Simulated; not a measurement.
Two G0W0 runs on GeH (chair monolayer).

The cell holds 4 atoms: 2 Ge and 2 H. Its edges and angles: a = 4.043 Å, b = 4.043 Å, c = 30.900 Å, α = 90.0°, β = 90.0°, γ = 120.0°. Vacuum lies along c.

```xyz
4
Lattice="4.0432 0.0000 0.0000 -2.0216 3.5015 0.0000 0.0000 0.0000 30.9000" Properties=species:S:1:pos:R:3
Ge    0.0000    2.3343   15.8207
Ge    2.0216    1.1672   15.0793
H     0.0000    2.3343   17.3703
H     2.0216    1.1672   13.5297
```

The structure was relaxed with PBE-D3(BJ). The runs that relaxed it are not among those shown.

The first (start PBE, 3×3×1 mesh, 351 empty bands, screening to 50 eV, PAW set soft_1 files; 4 threads of AMD EPYC 9R45, shared host) gave, on its mesh: starting gap 1.08 eV, G0W0 gap 1.77 eV, mean of 1 + 4πα/V (set by the cell height) 8.66, 6.4 s.

**Question.** The second changes empty bands from 351 to 147 and screening cutoff (eV) from 50.0 to 28. What does it give?

It gave: starting gap 1.08 eV, G0W0 gap 1.62 eV, mean of 1 + 4πα/V (set by the cell height) 9.45, 2.5 s. The G0W0 gap moves by −0.14 eV, −0.0001 eV from the start and −0.14 eV from the correction. Σc changes by +0.31 eV at the valence top and +0.17 eV at the conduction bottom, and Σx − Vxc between them by +0.00 eV.

Limits: not at the basis limit; coarse mesh for a sheet; no spin-orbit coupling.

[Paths, hosts, dates, memory and timing lines, banners, echoed tables and standing remarks are left out of the program output.]

[Logs are printed without paths, hosts, clocks, repeated set-up lines and the standing remarks that a program may print on its own settings, such as how far it seeks lower states.]

[Runs of the session that timed out or met a known fault of the program may be left out.]

[Cells called generated may have been cut or substituted from an entry of the Crystallography Open Database or the Materials Project.]

[Hosts, paths, dates, database ids (printed as entryN), source tags and the programs' standing remarks are cut or masked in the printed files.]
